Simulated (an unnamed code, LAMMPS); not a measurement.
## Solid/liquid interface of Al, (111) (240 atoms): a reference run and its variants

The cell holds 240 atoms: 240 Al. Cell: a = 11.684 Å, b = 10.119 Å, c = 37.312 Å, α = 90.0°, β = 90.0°, γ = 90.0°. It derives from Al (fcc Al). A 2 x 1 x 5 block of fcc Al (a = 4.131 Å) with its (111) planes normal to z; the lower 40 % held fixed, the rest melted at 1600 K for 10 ps and cooled to 990 K at 1000 K/ps with the Finnis-Sinclair Al potential (Mendelev, file Al_mm.eam.fs of the LAMMPS distribution); then all atoms free for 3 ps at 990 K, the cell's length along z at zero stress. Regions: crystal, 96 atoms (96 Al); liquid, 144 atoms (144 Al).

Geometry: as built.

Reference run: Kohn-Sham DFT, PBE, PAW (set soft_2), plane waves (unnamed code), cutoff 420 eV, k-mesh 2×2×1, cold smearing of 0.15 eV.

* r.m.s. force component: 0.8047 eV/Å
* pressure: 1.71 GPa
* spacing of highest filled and lowest empty level: 0.005 eV
* SCF cycles: 8
* time: 9.4 min on 8 threads of Arm Neoverse V2, shared host

Variants, in no order:
A. cutoff 300 eV
B. rPW86 exchange with PBE correlation+rVV10
C. support functions medium
D. Γ point alone
E. cutoff 500 eV

Q: Order the variants from the smallest to the largest r.m.s. change of the forces.

E, C, A, B, D.

```csv
variant,"Δ force, r.m.s. (meV/Å)",share of r.m.s. force (%)
E. cutoff 500 eV,0.163,0.0202
C. support functions medium,0.351,0.0437
A. cutoff 300 eV,12.5,1.55
B. rPW86 exchange with PBE correlation+rVV10,21.1,2.63
D. Γ point alone,87.2,10.8
```

[Logs are printed without paths, hosts, clocks, repeated set-up lines and the standing remarks that a program may print on its own settings, such as how far it seeks lower states.]

[Hosts, paths, dates, database ids (printed as entryN), source tags and the programs' standing remarks are cut or masked in the printed files.]
